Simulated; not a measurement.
# Os (P6_3/mmc): electron–phonon coupling and resistivity, part 2 of 3

The plan: relax Os (P6_3/mmc), check its phonons, and, if the lattice is stable, compute its Eliashberg function and ρ(T).

DFT PBE, scalar-relativistic, plane waves, PAW.

So far. Step 3 (Relaxation): The largest force is now zero by symmetry and the largest stress component 0.0025 GPa. Step 4 (Tight relaxation): The largest force is now zero by symmetry and the largest stress component 2.6e-4 GPa, small enough for phonons. The relaxed cell has a = 2.752, c = 4.353 Å (conventional setting).

**5. Phonons by linear response: q 2×2×2, k 6×6×4**

Couplings are defined for a stable lattice alone, so phonons come first.

Contents of input.yaml:

```yaml
crystal:
  lattice:
    - [2.7516208293, 0.0, 0.0]
    - [-1.3758104146, 2.3829735397, 0.0]
    - [0.0, 0.0, 4.3530935351]
  atoms:
    - { symbol: Os, position: [0.3333333333, 0.6666666667, 0.25] }
    - { symbol: Os, position: [0.6666666667, 0.3333333333, 0.75] }
kpoints:
  mp_grid: { grid: [6, 6, 4] }
hamiltonian:
  xc: pbe
scf:
  occupations: { method: methfessel_paxton, width: 0.2 }
output:
  eigenvalues: true
phonons:
  method: dfpt
  qmesh: [2, 2, 2]
  temperatures: { t_max: 1000, t_step: 50 }
  qpath:
    path:
      - [[0.0, 0.0, 0.0], [0.5, 0.0, 0.0], [0.33333333, 0.33333333, 0.0], [0.0, 0.0, 0.0], [0.0, 0.0, 0.5], [0.5, 0.0, 0.5], [0.33333333, 0.33333333, 0.5], [0.0, 0.0, 0.5]]
      - [[0.5, 0.0, 0.5], [0.5, 0.0, 0.0]]
      - [[0.33333333, 0.33333333, 0.5], [0.33333333, 0.33333333, 0.0]]
    npoints: 10
```

Run with:

```bash
dft run input.yaml --threads 4 --pin off --max-ram 10240MiB --backend cpu --events-out ev --progress --plain --runs-dir out
```

Numbers of over 12 decimals in the logs are rounded to 6 here.

The program printed:

```text
[...]
Crystal: 2 atoms, lattice volume = 28.543 Å³
Basis set: ecut = 420 eV, 573 PW (Γ), exchange–correlation on 40×40×60 points (8 copies of the dense FFT grid, shifted against one another)
Bands: 20, of which v1, the nominal top of the filled ones, is band 16 counted from 1 (15 counted from 0)
Symmetry: 24 space group operations
k-points: 21 of 144
[...]
SCF iter   1: F=—  HF=-22769.014469 eV  |F-HF|=—  |Δ(HF+E_count)|=         —  Δρ=1.03e-2  dr2=1.34e-2  ethr=1.77e-3  ⟨swp⟩=4.9  Hψ=3728  notcnv=0  defer=1
automatic band count: the SCF goes on with 24 bands, as 20 were too few: they end inside the smearing window of the response
[...]
SCF iter   2: F=—  HF=-22769.015675 eV  |F-HF|=—  |Δ(HF+E_count)|=   1.21e-3  S|Δr|=    0.00e0  Δρ=4.77e-3  dr2=1.77e-3  ethr=4.17e-5  ⟨swp⟩=2.2  Hψ=831  notcnv=0  defer=1
[...]
SCF iter   7: F=-22769.017018 eV  HF=-22769.017018 eV  |F-HF|=1.09e-11  |Δ(HF+E_count)|=  2.91e-11  S|Δr|=    0.00e0  Δρ=1.38e-7  dr2=1.16e-12  ethr=1.00e-12  ⟨swp⟩=8.0  Hψ=2135  notcnv=0
SCF 1 converged in 7 iterations: F = -22769.017018 eV  dr2 = 1.16e-12
[...]
NSCF: frozen V_eff on 21 k-points
[...]
DFPT response loops at q = (0, 0, 0) (fractional): preconditioner auto → Kerker (q_TF=auto, 2.781 Å⁻¹) (partly filled bands, converged f_vac=0.000); β = 1.00, the filter's whole step (`scf.mixing.beta` (0.50) is not read by the response loops under this deck's `scf.mixing.preconditioner`; to damp them name `kerker` or `kerker_dos`, under which they read `scf.mixing.beta`, and type it under 1.00, their step now; both keys bind the ground state too); Broyden in place of MSR1
[...]
SCF converged after 7 iterations
Stability not checked: this state was not tested for a lower state beside it, because cold or Methfessel-Paxton smearing, or corrected tetrahedra, fill the levels in a way that the test cannot read (fill_not_monotonic; see scf.lower_state_search)
Free energy (F): -22769.017018 eV
[...]
Internal energy: -22769.016513 eV  (E = F + TS)
E sigma→0 (E₀):  -22769.016892 eV
Entropy (-TS):   -0.000504 eV (-0.252 meV/atom)
Fermi energy:    25.714664 eV
[...]
--- Band table (eV; the first three rows and the last of 21) ---
  k-point 0: bands = [... 12 lower, 22.6503, 23.2270, 23.2270, 23.8843, 23.8843, 25.3956, 27.0348, 27.0348, ... 4 higher]
  k-point 1: bands = [... 12 lower, 22.2626, 22.8127, 22.8127, 23.5090, 24.7996, 24.7996, 27.0231, 27.0231, ... 4 higher]
  k-point 2: bands = [... 12 lower, 22.2325, 22.2325, 22.2325, 22.2325, 26.2598, 26.2598, 26.2598, 26.2598, ... 4 higher]
  k-point 20: bands = [... 12 lower, 22.0244, 22.0244, 24.0572, 24.0572, 26.9757, 26.9757, 33.5530, 33.5530, ... 4 higher]
--- Phonons (Γ-DFPT): 2 representative perturbations + reference (Σ response iterations 6) ---
  ASR residual: 9.244e-5 → 0.000e0 eV/Å²; symmetrization residual: 8.106e-10 eV/Å²
  ASR residual per site (eV/Å²): 9.24e-5 9.24e-5
  Γ frequencies (cm⁻¹): 0.00 0.00 0.00 157.07 157.07 199.04
--- Phonons (arbitrary-q DFPT): 4 irreducible q on the 2×2×2 mesh ---
  q = [0.0000, 0.0000, 0.0000] (star 1, of the zone-centre solve; hermiticity 5.85e-11, symmetrization 2.93e-11): -0.00 0.00 0.00 157.07 157.07 199.04
  q = [0.0000, 0.0000, -0.5000] (star 1, 2 solved perturbations in 60 linear systems a pass and spin channel, the states on 39 of 144 k-point pairs; hermiticity 2.57e-9, symmetrization 1.28e-9): 120.79 120.79 120.79 120.79 155.42 155.42
  q = [0.0000, -0.5000, 0.0000] (star 3, 3 solved perturbations on 39 of 144 k-point pairs; hermiticity 1.45e-4, symmetrization 4.18e-5): 103.89 124.60 135.62 153.21 156.35 168.83
[...]
sum rule: each row above includes the acoustic sum rule's correction from the zone centre's row sums; it moved no ω² by more than (0.36 cm⁻¹)²
  mesh force constants: q→R imaginary residual 1.74e-17; ASR residual 9.244e-5 → 0.000e0 eV/Å²; symmetrization residual 1.776e-14 eV/Å²
  interpolated dispersion: 93 rows × 6 modes
  density of states and harmonic sums: on the 26×26×14 q-mesh, interpolated from the force constants of a 2×2×2 supercell (no non-analytic term)
  largest difference from the sums on the solved wave vectors: F 8.32e-2 eV, S 1.15e-4 and C_V 3.23e-5 eV/K
  zero-point energy: 0.051193 eV/cell   skipped modes (ω ≤ 0): 3   left out of the sums: 5.28e-5 of the cell's modes: C_V's classical limit lies that fraction below 3 k_B per atom; for a crystal, a wire or a layer, F and S can be off by more, and a phonons.interpolated_qmesh denser along its periods is the remedy for the sampling
```

Elapsed: 5.9 s, on 4 threads of Arm Neoverse V2, shared host; peak memory 0.4 GiB; 21 s of CPU time.

Numbers from this step:

| Property | Result |
| --- | --- |
| zero point energy | 0.05119 eV/cell |
| share of imaginary modes in the plain interpolation between solved wavevectors | 0 |
| highest frequency, solved or plainly interpolated | 199.0 cm⁻¹ |
| Debye temperature (second moment) | 264 K |

Solved on the 2×2×2 mesh alone; all other wavevectors are interpolated. Phonon branches along the path, in cm⁻¹:

| point | branch 1 | branch 2 | branch 3 | branch 4 | branch 5 | branch 6 |
| --- | --- | --- | --- | --- | --- | --- |
| Γ | 0 | 0 | 0 | 157 | 157 | 199 |
| halfway | 72 | 84 | 97 | 164 | 164 | 172 |
| M | 104 | 125 | 136 | 153 | 156 | 169 |
| halfway | 114 | 127 | 132 | 152 | 155 | 171 |
| K | 126 | 129 | 129 | 152 | 152 | 173 |
| halfway | 84 | 94 | 107 | 164 | 165 | 166 |
| Γ | 0 | 0 | 0 | 157 | 157 | 199 |
| halfway | 69 | 69 | 89 | 149 | 149 | 190 |
| A | 121 | 121 | 121 | 121 | 155 | 155 |
| halfway | 114 | 114 | 126 | 126 | 179 | 179 |
| L | 110 | 110 | 130 | 130 | 199 | 199 |
| halfway | 100 | 100 | 144 | 144 | 196 | 196 |
| H | 95 | 95 | 154 | 154 | 194 | 194 |
| halfway | 108 | 108 | 132 | 132 | 183 | 183 |
| A | 121 | 121 | 121 | 121 | 155 | 155 |
| jump to L | 110 | 110 | 130 | 130 | 199 | 199 |
| halfway | 110 | 112 | 117 | 157 | 182 | 182 |
| M | 104 | 125 | 136 | 153 | 156 | 169 |
| jump to H | 95 | 95 | 154 | 154 | 194 | 194 |
| halfway | 106 | 106 | 136 | 168 | 178 | 178 |
| K | 126 | 129 | 129 | 152 | 152 | 173 |

The phonon branches as a text plot (rows in cm⁻¹):

```
    195 |**                 ****        **********       *   *
    187 |  *               *    *      *          **          *
    178 |   *             *      *    *             *     *
    170 |     ************           *               *     ** ***
    162 | ******       *******    * *                 *    * * *
    153 |*    * *******  *   ***   *          ***      ** * *   *
    145 |      *      ***       * *          *   *       *   *
    137 |      ****    **        *         **     *         * *
    129 |     * *******           *   *****        ***      *  **
    120 |          ** ****       * ***                ******   *
    112 |    * *  *     *         *   *****        ***   **
    104 |     * **       *                 **     *        ** *
     95 |    ***         *       *           *****           *
     87 |    *            *     *
     79 |   *             *
     70 |   *             **    *
     62 |  **              *
     54 |  *               *
     46 |  *                *
     37 | *                 *  *
     29 | *                    *
     21 |*                   *
     12 |*
      4 |                     *
         Γ      M    K        Γ   A       L    H       A|L M|H  K
```

Lowest modes at the softest wavevector of the mesh. Modes at q = (0.500, 0.000, 0.000):

| mode | frequency (cm⁻¹) |
| --- | --- |
| 1 | 103.9 |
| 2 | 124.6 |
| 3 | 135.6 |
| 4 | 153.2 |
| 5 | 156.3 |
| 6 | 168.8 |

Displacements in mode 1 (103.9 cm⁻¹), the largest set to 1, in the home cell:
```
Os1 -0.58  1.00  0.00
Os2 -0.58  1.00  0.00
```

Displacements in mode 6 (168.8 cm⁻¹), the largest set to 1, in the home cell:
```
Os1 -0.58  1.00  0.00
Os2  0.58 -1.00  0.00
```

Among the solved wavevectors the lowest mode, translations apart, is 104 cm⁻¹, so these are real on this k mesh.

**6. Electron–phonon run: q 2×2×2, k 6×6×4, scattering 12×12×8**

A first run on coarse meshes.

Edit input.yaml of step 5 so:

```diff
@@ -26 +26,6 @@
     npoints: 10
+  electrical_resistivity:
+    mesh: [12, 12, 8]
+    temperatures: [20.0, 50.0, 80.0, 100.0, 150.0, 200.0, 273.0, 300.0, 400.0, 500.0, 600.0, 800.0]
+  superconductivity: { mesh: [12, 12, 8], eliashberg_equations: false }
+  electron_occupations: "off"
```

The program printed:

```text
[...]
Crystal: 2 atoms, lattice volume = 28.543 Å³
Basis set: ecut = 420 eV, 573 PW (Γ), exchange–correlation on 40×40×60 points (8 copies of the dense FFT grid, shifted against one another)
Bands: 20, of which v1, the nominal top of the filled ones, is band 16 counted from 1 (15 counted from 0)
Symmetry: 24 space group operations
k-points: 21 of 144
[...]
SCF iter   1: F=—  HF=-22769.014469 eV  |F-HF|=—  |Δ(HF+E_count)|=         —  Δρ=1.03e-2  dr2=1.34e-2  ethr=1.77e-3  ⟨swp⟩=4.9  Hψ=3728  notcnv=0  defer=1
[...]
SCF iter   7: F=-22769.017018 eV  HF=-22769.017018 eV  |F-HF|=1.09e-11  |Δ(HF+E_count)|=  2.91e-11  S|Δr|=    0.00e0  Δρ=1.38e-7  dr2=1.16e-12  ethr=1.00e-12  ⟨swp⟩=8.0  Hψ=2135  notcnv=0
SCF 1 converged in 7 iterations: F = -22769.017018 eV  dr2 = 1.16e-12
[...]
Bands: 24, of which v1, the nominal top of the filled ones, is band 16 counted from 1 (15 counted from 0)
SCF iter   1: F=—  HF=-22769.014469 eV  |F-HF|=—  |Δ(HF+E_count)|=         —  Δρ=1.03e-2  dr2=1.34e-2  ethr=1.77e-3  ⟨swp⟩=4.9  Hψ=2106  notcnv=0  defer=1
[...]
SCF iter   7: F=-22769.017018 eV  HF=-22769.017018 eV  |F-HF|=2.18e-11  |Δ(HF+E_count)|=  4.00e-11  S|Δr|=    0.00e0  Δρ=1.38e-7  dr2=1.18e-12  ethr=1.00e-12  ⟨swp⟩=2.3  Hψ=936  notcnv=0
SCF 2 converged in 7 iterations: F = -22769.017018 eV  dr2 = 1.18e-12
[...]
SCF converged after 7 iterations
[...]
Free energy (F): -22769.017018 eV
[...]
Internal energy: -22769.016513 eV  (E = F + TS)
E sigma→0 (E₀):  -22769.016892 eV
Entropy (-TS):   -0.000504 eV (-0.252 meV/atom)
Fermi energy:    25.714664 eV
[...]
--- Band table (eV; the first three rows and the last of 21) ---
  k-point 0: bands = [... 12 lower, 22.6503, 23.2270, 23.2270, 23.8843, 23.8843, 25.3956, 27.0348, 27.0348, ... 4 higher]
  k-point 1: bands = [... 12 lower, 22.2626, 22.8127, 22.8127, 23.5090, 24.7996, 24.7996, 27.0231, 27.0231, ... 4 higher]
  k-point 2: bands = [... 12 lower, 22.2325, 22.2325, 22.2325, 22.2325, 26.2598, 26.2598, 26.2598, 26.2598, ... 4 higher]
  k-point 20: bands = [... 12 lower, 22.0244, 22.0244, 24.0572, 24.0572, 26.9757, 26.9757, 33.5530, 33.5530, ... 4 higher]
[...]
ASR residual: 3.193e-5 → 0.000e0 eV/Å²; symmetrization residual: 8.106e-10 eV/Å²
  ASR residual per site (eV/Å²): 3.19e-5 3.19e-5
  Γ frequencies (cm⁻¹): 0.00 0.00 0.00 157.07 157.07 199.04
--- Phonons (arbitrary-q DFPT): 4 irreducible q on the 2×2×2 mesh ---
[...]
interpolated dispersion: 93 rows × 6 modes
[...]
--- Electrical resistivity: potentials and phonons of a 2×2×2 supercell ---
  scattering by harmonic phonons alone, with no dipole-dipole term; scattering by other electrons, impurities, surfaces and spin disorder is left out, and so is spin–orbit coupling
  the resistivity is that of a variational response, whose dependence on the energy is improved iteratively
  at the Fermi level of each mesh (of a tensor a third of its trace):
           mesh   spin    states/(eV spin)  plasma energy (eV)         λ      λ_tr    ħω_log (meV)
        12×12×8                     0.6024              8.0825    0.5669    0.6251          15.889
          6×6×4                     0.6367              8.6312    0.5751    0.6438          15.930
  resistivity on the deck's mesh, µΩ·cm:
     T (K)       trace/3  mesh converged            xx            yy            zz    lowest order   relaxation time
     20.00     7.0707e-3              no     8.0781e-3     8.0781e-3     5.0560e-3       1.4384e-2         9.7320e-3
     50.00     4.9199e-1              no     5.5865e-1     5.5865e-1     3.5867e-1       6.9713e-1         5.0035e-1
     80.00      1.7521e0              no      1.9994e0      1.9994e0      1.2575e0        2.0217e0          1.6671e0
    100.00      2.7044e0              no      3.0906e0      3.0906e0      1.9319e0        2.9593e0          2.5341e0
    150.00      5.0009e0              no      5.7221e0      5.7221e0      3.5584e0        5.2371e0          4.6319e0
    200.00      7.1456e0              no      8.1773e0      8.1773e0      5.0821e0        7.4103e0          6.6006e0
    273.00      1.0133e1              no      1.1596e1      1.1596e1      7.2086e0        1.0470e1          9.3493e0
    300.00      1.1213e1              no      1.2831e1      1.2831e1      7.9781e0        1.1581e1          1.0344e1
    400.00      1.5144e1              no      1.7324e1      1.7324e1      1.0784e1        1.5631e1          1.3965e1
    500.00      1.9005e1              no      2.1734e1      2.1734e1      1.3548e1        1.9616e1          1.7525e1
    600.00      2.2822e1              no      2.6090e1      2.6090e1      1.6287e1        2.3557e1          2.1045e1
    800.00      3.0364e1              no      3.4685e1      3.4685e1      2.1720e1        3.1351e1          2.8003e1
  mean free path at 20 K (of a tensor a third of its trace): 10299 nm by what each carries, 8732 by the Fermi surface alone
[...]
Hall coefficient in a weak field at 50 K (a third of the trace): 7.654e-11 m³/C (as a tensor it moves by 25.9 % between the two finest meshes); by each state's relaxation time: 7.506e-11 m³/C; by a constant relaxation time: (none: it, or that of a finer mesh, parts from a neighbouring mesh's by over half of the finer one's)
[...]
the resistivity times a path that all electrons share, by the Fermi surface of the deck's mesh alone (a third of the trace): 6.152e-16 Ω·m²
  not converged in the mesh (λ; λ_tr; the resistivity at 20 K by 20.86 %; the resistivity at 50 K by 13.67 %; the resistivity at 80 K by 15.68 %; the resistivity at 100 K by 16.23 %; the resistivity at 150 K by 16.48 %; the resistivity at 200 K by 16.19 %; the resistivity at 273 K by 15.55 %; the resistivity at 300 K by 15.29 %; the resistivity at 400 K by 14.57 %; the resistivity at 500 K by 14.10 %; the resistivity [...]
  vibrations of 8 cells: unjudged by the run; compare a larger repeat
  the changes of the potential over all sites missed a rigid shift's by 0.00 % (the site terms' by 0.05 %)
  between the force constants' wavevectors the phonons are obtained by Fourier interpolation alone: phonons.electron_occupations is off
--- Superconductivity: potentials and phonons of a 2×2×2 supercell ---
  pairing by harmonic phonons, in the closed forms alone; spin fluctuations are left out, and so is spin–orbit coupling
           mesh         λ    ħω_log (meV)  μ* declared at (meV)
        12×12×8    0.5669          15.889               17.008
          6×6×4    0.5751          15.930               16.933
  λ by the species' shares of the modes' patterns: Os 0.5669
  transition temperature on the deck's mesh (K), isotropic and anisotropic, restricted to the Fermi surface (FSR) and over the full bandwidth (FBW), and the last with the density of states resolved in a narrower window:
        μ*   McMillan   Allen–Dynes      iso. FSR      iso. FBW    aniso. FSR    aniso. FBW  narrow window
      0.08      4.405         4.523             -             -             -             -              -
      0.10      3.527         3.613             -             -             -             -              -
      0.12      2.741         2.803             -             -             -             -              -
      0.13      2.385         2.437             -             -             -             -              -
      0.14      2.055         2.098             -             -             -             -              -
      0.16      1.474         1.502             -             -             -             -              -
      0.20      0.632         0.642             -             -             -             -              -
  not judged without the Eliashberg equations: between neighbouring meshes, the two finest first, λ moves by 1.44 %
  vibrations of 8 cells: unjudged by the run; compare a larger repeat
[...]
```

It took 43 s on 4 threads; peak memory 0.69 GiB; 2.6 min of CPU time.

Numbers from this step:

```yaml
resistivity_at_300_k: 11.21 μΩ cm, mean of the axes
coupling_constant_lambda: 0.5669
density_of_states_at_the_fermi_level: 0.6024 states/eV a spin and cell
log_mean_phonon_energy_omega_log: 15.89 meV
transport_coupling_constant_lambda_tr: 0.6518, 0.6518, 0.5718 (xx, yy, zz)
drude_plasma_energy: 7.556, 7.556, 9.044 eV (xx, yy, zz)
resistivity_times_mean_free_path: 6.964, 6.964, 4.528 × 10⁻¹⁶ Ω m² (xx, yy, zz)
second_moment_phonon_energy_omega: 17.01 meV
coupling_lambda_by_branch: 0.12, 0.1, 0.115, 0.0873, 0.0722, 0.0731 (branches by rank of frequency)
```

Phonon-limited, linearised Boltzmann equation on a 12x12x8 mesh. Resistivity against temperature; values in μΩ cm:

| temperature (K) | along x | along z |
| --- | --- | --- |
| 20 | 0.00808 | 0.00506 |
| 50 | 0.559 | 0.359 |
| 80 | 2.00 | 1.26 |
| 100 | 3.09 | 1.93 |
| 150 | 5.72 | 3.56 |
| 200 | 8.18 | 5.08 |
| 273 | 11.6 | 7.21 |
| 300 | 12.8 | 7.98 |
| 400 | 17.3 | 10.8 |
| 500 | 21.7 | 13.6 |
| 600 | 26.1 | 16.3 |
| 800 | 34.7 | 21.7 |

By its own test the run is not converged in the mesh. λ = 0.567 and 11.2 μΩ cm at 300 K. The run's own test puts 15 % between its two finest meshes on the component of the resistivity at 300 K that moves most, so it is not converged.

**7. Electron–phonon run: q 3×3×2, k 9×9×6, scattering 18×18×8**

The next rung changes the q mesh, which sets the reach of the force constants and couplings; the k mesh of the density and its response; the scattering mesh, which samples the Fermi surface; the phonon self-energy between the q points, now taken in.

input.yaml, the sections that differ from step 6:

```yaml
kpoints:
  mp_grid: { grid: [9, 9, 6] }
phonons:
  method: dfpt
  qmesh: [3, 3, 2]
  temperatures: { t_max: 1000, t_step: 50 }
  qpath:
    path:
      - [[0.0, 0.0, 0.0], [0.5, 0.0, 0.0], [0.33333333, 0.33333333, 0.0], [0.0, 0.0, 0.0], [0.0, 0.0, 0.5], [0.5, 0.0, 0.5], [0.33333333, 0.33333333, 0.5], [0.0, 0.0, 0.5]]
      - [[0.5, 0.0, 0.5], [0.5, 0.0, 0.0]]
      - [[0.33333333, 0.33333333, 0.5], [0.33333333, 0.33333333, 0.0]]
    npoints: 10
  electrical_resistivity:
    mesh: [18, 18, 8]
    temperatures: [20.0, 50.0, 80.0, 100.0, 150.0, 200.0, 273.0, 300.0, 400.0, 500.0, 600.0, 800.0]
  superconductivity: { mesh: [18, 18, 8] }
# crystal, hamiltonian, scf, output: as in step 6
```

The program printed:

```text
[...]
Crystal: 2 atoms, lattice volume = 28.543 Å³
Basis set: ecut = 420 eV, 573 PW (Γ), exchange–correlation on 40×40×60 points (8 copies of the dense FFT grid, shifted against one another)
Bands: 20, of which v1, the nominal top of the filled ones, is band 16 counted from 1 (15 counted from 0)
Symmetry: 24 space group operations
k-points: 48 of 486
[...]
gaps at the Fermi level over the full bandwidth under μ* = 0.1, 0.357 K: 0.126 to 0.254 meV
[...]
not converged in the mesh (the transition temperature): between neighbouring meshes, the two finest first, λ moves by 1.38 % and the anisotropic transition temperature over the full bandwidth at μ* = 0.13 by 8.37 %; converged means that the two finest part by at most 2.00 % and 5.00 %
  vibrations of 18 cells: unjudged by the run; compare a larger repeat
[...]
[key lines of the parts left out:]
SCF converged after 7 iterations
Free energy (F): -22769.099576 eV
Fermi energy:    25.418528 eV
```

The job ended after 3.3 min (4 threads; peak memory 2.8 GiB; 13 min of CPU time).

Numbers from this step:

```
zero point energy                                 : 0.06064 eV/cell
highest frequency, solved or plainly interpolated : 227.0 cm⁻¹
Debye temperature (second moment)                 : 310 K
resistivity at 300 K                              : 8.248 μΩ cm, mean of the axes
coupling constant λ                               : 0.4333
density of states at the Fermi level              : 0.6175 states/eV a spin and cell
log mean phonon energy ħω_log                     : 19.15 meV
transport coupling constant λ_tr                  : 0.5109, 0.5109, 0.4456 (xx, yy, zz)
Drude plasma energy                               : 7.766, 7.766, 9.041 eV (xx, yy, zz)
resistivity times mean free path                  : 6.564, 6.564, 4.546 × 10⁻¹⁶ Ω m² (xx, yy, zz)
second-moment phonon energy ħω₂                   : 19.91 meV
coupling λ by branch                              : 0.0844, 0.0822, 0.0746, 0.0674, 0.0651, 0.0596 (branches by rank of frequency)
```

By its own test the run is not converged in the mesh. λ = 0.433 and 8.25 μΩ cm at 300 K, against 0.567 and 11.2 in the run with q 2×2×2, k 6×6×4, scattering 12×12×8 (-23.6 % and -26.4 %). N(E_F) moves by +2.5 % and the coupling-weighted phonon energy by +17.1 %; λ goes as N/ω², which would give -25.2 % if the matrix elements stayed.

(Continued in part 3 of 3.)

[Logs are printed without paths, hosts, clocks, repeated set-up lines and the standing remarks that a program may print on its own settings, such as how far it seeks lower states.]

[Hosts, paths, dates, database ids (printed as entryN), source tags and the programs' standing remarks are cut or masked in the printed files.]
